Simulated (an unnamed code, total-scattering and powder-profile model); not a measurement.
**Cell from a noisy scan: CaGa2GeSe4**

Simulated profile: kinematic lines, pseudo-Voigt shape with a Gaussian part from the instrument and a Lorentzian part 0.9λ/(D cos θ) + 4ε tan θ from the sample; no absorption or asymmetry.

Set-up: Cu Kα1 X-rays, λ = 1.5406 Å; 10° to 50° in steps of 0.01°; instrument width H² = U tan²θ + V tan θ + W with U = 0.0276, V = -0.00711, W = 0.00338 deg²; strongest peak 100000 counts, Poisson noise, background 1 % of it at low angle. The phase is pure CaGa2GeSe4. A made-up structure: cell and coordinates come from a PBE relaxation of a made-up starting structure. Peaks picked from the smoothed scan:

```
2θ (°)  height  FWHM (°)
16.637     1.5     0.058
17.046    21.9     0.059
23.611     2.3     0.061
29.267    76.6     0.066
29.986    27.1     0.066
33.638    48.6     0.069
34.484   100.0     0.071
37.749     9.2     0.074
37.942     1.7     0.067
39.459     2.0     0.075
42.221     9.2     0.080
45.177     5.9     0.085
45.675     2.9     0.083
46.498     9.1     0.086
48.308     4.0     0.089
```

Picked widths are read at half the prominence, so those of peaks with close neighbours or at the end of the range are artefacts.

Q: What cell do the peaks give, and how far can it be trusted?

On tetragonal axes (1/d² = (h² + k²)/a² + l²/c²) the peaks free of neighbours at other d are 17.046° = 101, 29.267° = 211, 29.986° = 112, 33.638° = 220, 34.484° = 202, 37.749° = 310, 39.459° = 103, 42.221° = 222, 45.177° = 321, 45.675° = 312, 46.498° = 213, 48.308° = 400. Least squares on the picked positions gives a = 7.5300 Å, c = 7.1833 Å, r.m.s. 0.0005° in 2θ. The other picked peaks are weak, overlap or lie at the end of the range, and are left out of the fit.

The simulation used a = 7.5299 Å, c = 7.1834 Å in I-42m, with microstrain 0.0002; 15 lines above 0.2 % of the strongest lie in the range and 15 maxima were picked. The fitted edges miss the true ones by up to 0.0001 Å.

All indices obey h+k+l=2n, so the lattice is body-centred (I). The space group sets no further condition on zones or rows. Absences alone leave I4, I-4, I4/m, I422, I4mm, I-4m2, I-42m and I4/mmm; intensities must choose among them. The listed lines don't settle it: they also obey conditions that the true group lacks (for one, 00l: l=4n), since the lines that break them are weak, overlapped or out of range. Groups such as I4_1 and I4_122, each with conditions of its own, can't be excluded from this list.

Cost of the run (unnamed code, cell relaxation, PBE, CaGa2GeSe4, 8 atoms, k-mesh 5×5×5, cutoff 420 eV): 40 s of wall time on 4 threads of Arm Neoverse V2, shared host.

[Logs are printed without paths, hosts, clocks, repeated set-up lines and the standing remarks that a program may print on its own settings, such as how far it seeks lower states.]

[A formula made up here can match a known compound.]
